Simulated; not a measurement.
## What RbPt (built on the sites of a database entry of LiPt) distorts into

Which phase does RbPt (built on the sites of a database entry of LiPt) fall into along its unstable mode, and how much energy does it gain?

Method: DFT PBEsol, scalar-relativistic, plane waves, PAW.

Most raw output is cut from this account.

The structure was built from a prototype and need not be the compound's stable phase.

## 1. The structure

It takes space group P-6m2 (No. 187, hexagonal). The conventional cell has a = 3.042 Å, b = 3.042 Å, c = 5.426 Å, α = 90.00°, β = 90.00°, γ = 120.00°. Nearest to Rb lie 6 Rb at 3.04 Å and 6 Pt at 3.23 Å. Nearest to Pt lie 6 Pt at 3.04 Å and 6 Rb at 3.23 Å. Farther neighbours are not listed.

## 2. Response at finite wavevector

The cell comes from relaxations at this level that are not shown. Stability and thermal properties need the whole zone. Linear response on a 3×3×2 q mesh gives force constants as far as a supercell of that size would.

Input file input.yaml:

```yaml
crystal:
  lattice:
    - [3.0415158778, 0.0, 0.0]
    - [-1.5207579389, 2.6340300162, 0.0]
    - [0.0, 0.0, 5.4261023102]
  atoms:
    - { symbol: Rb, position: [0.0, 0.0, 0.5] }
    - { symbol: Pt, position: [0.6666666667, 0.3333333333, 0.0] }
kpoints:
  mp_grid: { grid: [15, 15, 8] }
hamiltonian:
  xc: pbesol
scf:
  occupations: { method: methfessel_paxton, width: 0.2 }
output:
  eigenvalues: true
phonons:
  method: dfpt
  qmesh: [3, 3, 2]
  temperatures: { t_max: 1000, t_step: 50 }
  qpath:
    path:
      - [[0.0, 0.0, 0.0], [0.5, 0.0, 0.0], [0.33333333, 0.33333333, 0.0], [0.0, 0.0, 0.0], [0.0, 0.0, 0.5], [0.5, 0.0, 0.5], [0.33333333, 0.33333333, 0.5], [0.0, 0.0, 0.5]]
      - [[0.5, 0.0, 0.5], [0.5, 0.0, 0.0]]
      - [[0.33333333, 0.33333333, 0.5], [0.33333333, 0.33333333, 0.0]]
    npoints: 10
```

Run with:

```
> dft run input.yaml --threads 8 --pin off --max-ram 14336MiB --backend cpu --events-out ev --progress --plain --runs-dir out
```

Elapsed: 56 s, on 8 threads of Intel Xeon 6975P-C (Granite Rapids), shared host; peak memory 1.4 GiB; 6.9 min of CPU time.

Numbers from this step:

```yaml
volume_per_atom: 21.74 Å³
gap_on_the_k_mesh: 0 eV
sum_rule_residual_before_enforcement: 9.03e-5 eV/Å²
lowest_frequency_on_the_path: -67.36 cm⁻¹
point_group: -6m2
highest_frequency_on_the_path_or_at_a_solved_wavevector: 207.6 cm⁻¹
highest_optical_mode_at_the_zone_centre_no_lo_to_term: 133.1 cm⁻¹
lowest_optical_zone_centre_mode: 36.09 cm⁻¹
lowest_mode_on_the_q_mesh_acoustic_modes_at_gamma_apart: -67.36 cm⁻¹
```

Frequencies (cm⁻¹) solved at each irreducible wavevector; negative means imaginary. Frequencies by wavevector, by row:

| q in reciprocal lattice units | star | mode 1 | mode 2 | mode 3 | mode 4 | mode 5 | mode 6 |
| --- | --- | --- | --- | --- | --- | --- | --- |
| 0 0 0 | 1 | 0 | 0 | 0 | 36.1 | 36.1 | 133.1 |
| 0 0 -0.5 | 1 | 19.6 | 19.6 | 32 | 32 | 93.1 | 121.3 |
| 0 0.3333 0 | 6 | 20 | 23.7 | 37.6 | 94.6 | 113.3 | 180.7 |
| 0 0.3333 -0.5 | 6 | -44.6 | 29.9 | 91.9 | 93.3 | 96.9 | 180.9 |
| 0.3333 0.3333 0 | 2 | -26 | -16.1 | 39 | 105.4 | 173.4 | 173.5 |
| 0.3333 0.3333 -0.5 | 2 | -67.4 | -20.8 | 79.7 | 98.3 | 172.4 | 176.4 |

Interpolated from a 3×3×2 q mesh. Phonon branches along the path, in cm⁻¹:

| point | branch 1 | branch 2 | branch 3 | branch 4 | branch 5 | branch 6 |
| --- | --- | --- | --- | --- | --- | --- |
| Γ | 0 | 0 | 0 | 36 | 36 | 133 |
| halfway | 23 | 23 | 32 | 80 | 120 | 149 |
| M | 9 | 20 | 40 | 106 | 107 | 208 |
| halfway | -18 | 12 | 40 | 106 | 133 | 198 |
| K | -26 | -16 | 39 | 105 | 173 | 174 |
| halfway | 16 | 27 | 35 | 98 | 116 | 159 |
| Γ | 0 | 0 | 0 | 36 | 36 | 133 |
| halfway | 13 | 13 | 34 | 34 | 60 | 130 |
| A | 20 | 20 | 32 | 32 | 93 | 121 |
| halfway | -28 | 30 | 78 | 95 | 102 | 149 |
| L | -60 | 27 | 85 | 100 | 104 | 208 |
| halfway | -63 | 11 | 82 | 97 | 134 | 199 |
| H | -67 | -21 | 80 | 98 | 172 | 176 |
| halfway | -36 | 28 | 88 | 98 | 104 | 160 |
| A | 20 | 20 | 32 | 32 | 93 | 121 |
| jump to L | -60 | 27 | 85 | 100 | 104 | 208 |
| halfway | -49 | 24 | 70 | 104 | 105 | 208 |
| M | 9 | 20 | 40 | 106 | 107 | 208 |
| jump to H | -67 | -21 | 80 | 98 | 172 | 176 |
| halfway | -56 | -24 | 68 | 102 | 173 | 175 |
| K | -26 | -16 | 39 | 105 | 173 | 174 |

Symmetry leaves 6 wavevectors to solve. The lowest mode among them, the acoustic zeros apart, lies at q = (0.333, 0.333, -0.5) and is imaginary, 67.4i cm⁻¹, so the energy falls along it.

## 3. The mode frozen in, largest atomic shift 0 Å

The mode followed lies at q = (0, 0.333, -0.5) with frequency 44.6i cm⁻¹, one of the unstable modes though not the softest. At small amplitude the distorted cell has space group no. 38 by a symmetry search on the positions. The undistorted cell that holds it gives the zero of energy on the same k mesh.

System of this step: RbPt (built on the sites of a database entry of LiPt). Symmetry: P-6m2, No. 187, hexagonal system. Conventional cell: a = 3.042 Å, b = 3.042 Å, c = 5.426 Å, α = 90.00°, β = 90.00°, γ = 120.00°. Nearest to Rb lie 6 Rb at 3.04 Å and 6 Pt at 3.23 Å. Pt has 6 Pt at 3.04 Å and 6 Rb at 3.23 Å nearest. Farther neighbours are not listed.

Input file input.yaml:

```yaml
crystal:
  lattice:
    - [3.0415158778, 0.0, 0.0]
    - [-1.520757939, 7.9020900486, 0.0]
    - [0.0, 0.0, 10.8522046204]
  atoms:
    - { symbol: Rb, position: [0.0, 0.0, 0.25] }
    - { symbol: Rb, position: [0.0, 0.0, 0.75] }
    - { symbol: Rb, position: [0.6666666667, 0.3333333333, 0.25] }
    - { symbol: Rb, position: [0.6666666667, 0.3333333333, 0.75] }
    - { symbol: Rb, position: [0.3333333333, 0.6666666667, 0.25] }
    - { symbol: Rb, position: [0.3333333333, 0.6666666667, 0.75] }
    - { symbol: Pt, position: [0.5555555556, 0.1111111111, 0.0] }
    - { symbol: Pt, position: [0.5555555556, 0.1111111111, 0.5] }
    - { symbol: Pt, position: [0.2222222222, 0.4444444444, 0.0] }
    - { symbol: Pt, position: [0.2222222222, 0.4444444444, 0.5] }
    - { symbol: Pt, position: [0.8888888889, 0.7777777778, 0.0] }
    - { symbol: Pt, position: [0.8888888889, 0.7777777778, 0.5] }
kpoints:
  mp_grid: { grid: [12, 12, 4] }
hamiltonian:
  xc: pbesol
scf:
  occupations: { method: methfessel_paxton, width: 0.2 }
output:
  forces: true
  stress: true
  eigenvalues: true
```

The job ended after 15 s (8 threads; peak memory 2.6 GiB; 1.9 min of CPU time).

This step gave:

* pressure: -0.07401 GPa
* energy from the undistorted cell: 0 meV/atom

The run ends at a pressure of -0.07 GPa, with forces up to 0.0013 eV/Å.

## 4. The mode frozen in, largest atomic shift 0.22 Å

The atoms are moved along the unstable eigenvector, the largest shift by 0.22 Å, with the cell fixed.

Input file input.yaml:

```yaml
crystal:
  lattice:
    - [3.0415158778, 0.0, 0.0]
    - [-1.520757939, 7.9020900486, 0.0]
    - [0.0, 0.0, 10.8522046204]
  atoms:
    - { symbol: Rb, position: [0.0, 0.0, 0.2651309206] }
    - { symbol: Rb, position: [0.0, 0.0, 0.7348690794] }
    - { symbol: Rb, position: [0.6666666667, 0.3333333333, 0.2484413934] }
    - { symbol: Rb, position: [0.6666666667, 0.3333333333, 0.7515586066] }
    - { symbol: Rb, position: [0.3333333333, 0.6666666667, 0.2364276295] }
    - { symbol: Rb, position: [0.3333333333, 0.6666666667, 0.7635723705] }
    - { symbol: Pt, position: [0.5477519494, 0.0955038989, 0.0] }
    - { symbol: Pt, position: [0.5633591617, 0.1267183234, 0.5] }
    - { symbol: Pt, position: [0.2161052386, 0.4322104773, 0.0] }
    - { symbol: Pt, position: [0.2283392058, 0.4566784116, 0.5] }
    - { symbol: Pt, position: [0.9028092567, 0.8056185134, 0.0] }
    - { symbol: Pt, position: [0.8749685211, 0.7499370421, 0.5] }
kpoints:
  mp_grid: { grid: [12, 12, 4] }
hamiltonian:
  xc: pbesol
scf:
  occupations: { method: methfessel_paxton, width: 0.2 }
output:
  forces: true
  stress: true
  eigenvalues: true
```

It took 16 s on 8 threads; peak memory 2.6 GiB; 2.1 min of CPU time.

This step gave:

```yaml
pressure: 1.199 GPa
energy_from_the_undistorted_cell: -5.855 meV/atom
```

The energy, extrapolated to zero smearing, is -5.86 meV/atom against the undistorted cell.

The run ends at a pressure of 1.20 GPa, with forces up to 0.41 eV/Å.

## 5. Energy along the mode, all amplitudes (two of the runs are shown above)

An imaginary frequency means negative curvature, so the energy should fall and then rise again as anharmonic terms take over.

This step gave:

```yaml
depth_at_the_lowest_point_sampled: 5.855 meV/atom
largest_atomic_shift_at_that_point: 0.22 Å
```

Table of energy from the parent by largest atomic shift:

| largest atomic shift (Å) | energy from the parent (meV/atom) |
| --- | --- |
| 0.000 | 0 |
| 0.040 | -0.334 |
| 0.080 | -1.28 |
| 0.140 | -3.42 |
| 0.220 | -5.86 |
| 0.320 | -2.21 |
| 0.450 | 36.7 |

Displacement at unit largest shift by atom:

| atom | x (Å) | y (Å) | z (Å) | size |
| --- | --- | --- | --- | --- |
| Rb1 | 0.00 | 0.00 | 0.75 | 0.75 |
| Rb2 | 0.00 | 0.00 | -0.75 | 0.75 |
| Rb3 | 0.00 | 0.00 | -0.08 | 0.08 |
| Rb4 | 0.00 | 0.00 | 0.08 | 0.08 |
| Rb5 | 0.00 | 0.00 | -0.67 | 0.67 |
| Rb6 | 0.00 | 0.00 | 0.67 | 0.67 |
| Pt7 | 0.00 | -0.56 | 0.00 | 0.56 |
| Pt8 | 0.00 | 0.56 | 0.00 | 0.56 |
| Pt9 | 0.00 | -0.44 | 0.00 | 0.44 |
| Pt10 | 0.00 | 0.44 | 0.00 | 0.44 |
| Pt11 | 0.00 | 1.00 | 0.00 | 1.00 |
| Pt12 | 0.00 | -1.00 | 0.00 | 1.00 |

The lowest of the steps tried is at 0.22 Å, 5.86 meV/atom below the parent; the bottom of the well need not coincide with a step.

## 6. Relaxing from the distorted cell

Starting from the lowest point found, all atoms and the cell are let go, so that strain and other modes of the same symmetry can join in.

Changes to input.yaml since step 4:

```diff
@@ -28 +28,6 @@
   eigenvalues: true
+relax:
+  adjacent_minimum: "off"
+  f_tol: 0.002
+  max_steps: 120
+  cell: { stress_tol: 0.03 }
```

It took 6.2 min on 8 threads; peak memory 3.3 GiB.

Relaxation path:

| step | energy less that of the first step (eV) | largest force component (eV/Å) | pressure (GPa) | volume (Å³) |
| --- | --- | --- | --- | --- |
| 1 | 0.0000 | 0.4072 | 1.20 | 260.83 |
| 2 | -0.2208 | 0.6225 | -0.25 | 268.95 |
| 3 | -0.5647 | 1.0987 | -1.26 | 280.79 |
| 4 | -0.8324 | 1.6367 | -1.11 | 292.21 |
| 5 | -1.6426 | 1.7614 | 1.09 | 291.81 |
| 6 | -2.2854 | 1.0088 | 1.39 | 299.38 |
| 7 | -2.4771 | 0.0830 | -0.50 | 306.21 |
| 8 | -2.4853 | 0.0952 | -0.47 | 307.44 |
| 9 | -2.4951 | 0.0235 | -0.03 | 304.22 |
| 10 | -2.4953 | 0.0057 | -0.01 | 303.98 |
| 11 | -2.4954 | 0.0009 | 0.00 | 303.93 |
| 12* | -2.6156 | 0.0088 | 0.69 | 303.93 |
| 13 | -2.6621 | 0.0345 | 0.14 | 308.91 |
| 14 | -2.6672 | 0.0241 | 0.04 | 311.06 |
| 15 | -2.6674 | 0.0038 | -0.01 | 311.09 |
| 16 | -2.6675 | 0.0010 | 0.00 | 311.10 |
| 17* | -2.6684 | 0.0010 | -0.01 | 311.10 |

Relaxation steps marked * repeat the geometry before them on a plane-wave basis chosen anew for their cell, so energy and pressure can jump there.

Forces are held to the 4 operations that the run works with; a distortion that breaks them can't arise in this run.

| cell as run | before | after | change |
| --- | --- | --- | --- |
| a (Å) | 3.042 | 2.964 | -2.6 % |
| b (Å) | 8.047 | 9.923 | +23.3 % |
| c (Å) | 10.852 | 10.699 | -1.4 % |
| γ (°) | 100.89 | 98.59 | -2.3 % |
| volume (Å³/atom) | 21.74 | 25.93 | +19.3 % |

The atoms that moved most (Å, as changes of fractional coordinates times the final cell):

| atom | dx | dy | dz | length |
| --- | --- | --- | --- | --- |
| Pt11 | 0.000 | 1.015 | 0.000 | 1.015 |
| Pt8 | 0.000 | 0.852 | 0.000 | 0.852 |
| Pt12 | 0.000 | -0.784 | 0.000 | 0.784 |
| Pt9 | 0.000 | -0.700 | 0.000 | 0.700 |
| Rb5 | 0.000 | -0.093 | -0.534 | 0.542 |
| Rb6 | 0.000 | -0.093 | 0.534 | 0.542 |
| Rb2 | 0.000 | -0.201 | -0.483 | 0.523 |
| Rb1 | 0.000 | -0.201 | 0.483 | 0.523 |

Final coordinates:

```xyz
12
Lattice="2.9636 0.0000 0.0000 -1.4818 9.8113 0.0000 0.0000 0.0000 10.6994" Properties=species:S:1:pos:R:3 pbc="T T T"
Rb    0.0000   -0.2009    3.3201
Rb    0.0000   -0.2009    7.3792
Rb    1.4818    3.2309    2.6715
Rb    1.4818    3.2309    8.0278
Rb    0.0000    6.4480    1.9957
Rb    0.0000    6.4480    8.7037
Pt    1.4818    1.2996    0.0000
Pt    1.4818    2.0956    5.3497
Pt    0.0000    3.5408    0.0000
Pt    0.0000    4.4020    5.3497
Pt    1.4818    8.9190    0.0000
Pt    1.4818    6.5735    5.3497
```

This step gave:

* pressure: -0.008298 GPa
* volume per atom: 25.93 Å³

The distorted start has space group Amm2; the relaxation ends in Amm2.

## 7. The phases reached

The phases reached along the modes that were followed are set side by side.

Energies are those of the first relaxation, on the mesh of the frozen mode; space group, volume and gap are those of the last relaxation. Phases, by row:

| mode frozen in | space group | energy from parent (meV/atom) | volume (Å³/atom) | gap on mesh (eV) | lowest zone-centre optical mode (cm⁻¹) | largest shift (Å) |
| --- | --- | --- | --- | --- | --- | --- |
| parent | P-6m2 | 0 | 21.73 | 0 | – | – |
| q = (0.333, 0.333, -0.5), 67i cm⁻¹ | P-62m | -259.1 | 24.03 | 0 | – | 1.04 |
| q = (0, 0.333, -0.5), 45i cm⁻¹ | Amm2 | -229 | 25.93 | 0 | – | 1.288 |

## 8. Results

```json
{
  "unstable mode of the parent": "q = (0, 0.333, -0.5), 45i cm⁻¹",
  "depth at the lowest point sampled": "5.86 meV/atom",
  "largest atomic shift at that point": "0.22 Å",
  "space group reached (within 0.01 Å)": "Amm2",
  "energy gained over the parent (first relaxation, on the mesh of the frozen mode)": "229 meV/atom",
  "volume per atom, phase reached": "25.9 Å³"
}
```

What this shows: Along this mode the structure falls into Amm2, 229 meV/atom below the parent. At the parent's cell the well is 5.855 meV/atom deep on the steps tried, with its lowest point at a shift of 0.22 Å. Relaxing atoms and cell changes the gain by +223.12 meV/atom against the lowest step (energies at zero smearing). Most of the total comes from this relaxation. The modes of the phase reached were not computed on this path. Of the 2 patterns followed to their end from this parent, this one ends 30.2 meV/atom above the lowest, P-62m. Each path keeps the symmetry of its pattern, so a lower phase may lie along a pattern not tried. With no gap, or one that is small against the smearing, the frequencies hang on the k mesh and the smearing, most of all near Kohn anomalies. The phonon runs are without spin polarisation, although the cell has an odd electron count. The volume moved by more than a tenth on the k mesh of the start, so the energy gain is rough. Spin-orbit coupling is left out, which can matter for the heavy elements here. A phonon run warned that its eigensolver left some bands unconverged in a pass. The starting cell was built on a prototype and not taken from a measurement, so the phase need not exist.

[Logs are printed without paths, hosts, clocks, repeated set-up lines and the standing remarks that a program may print on its own settings, such as how far it seeks lower states.]

[Hosts, paths, dates, database ids (printed as entryN), source tags and the programs' standing remarks are cut or masked in the printed files.]
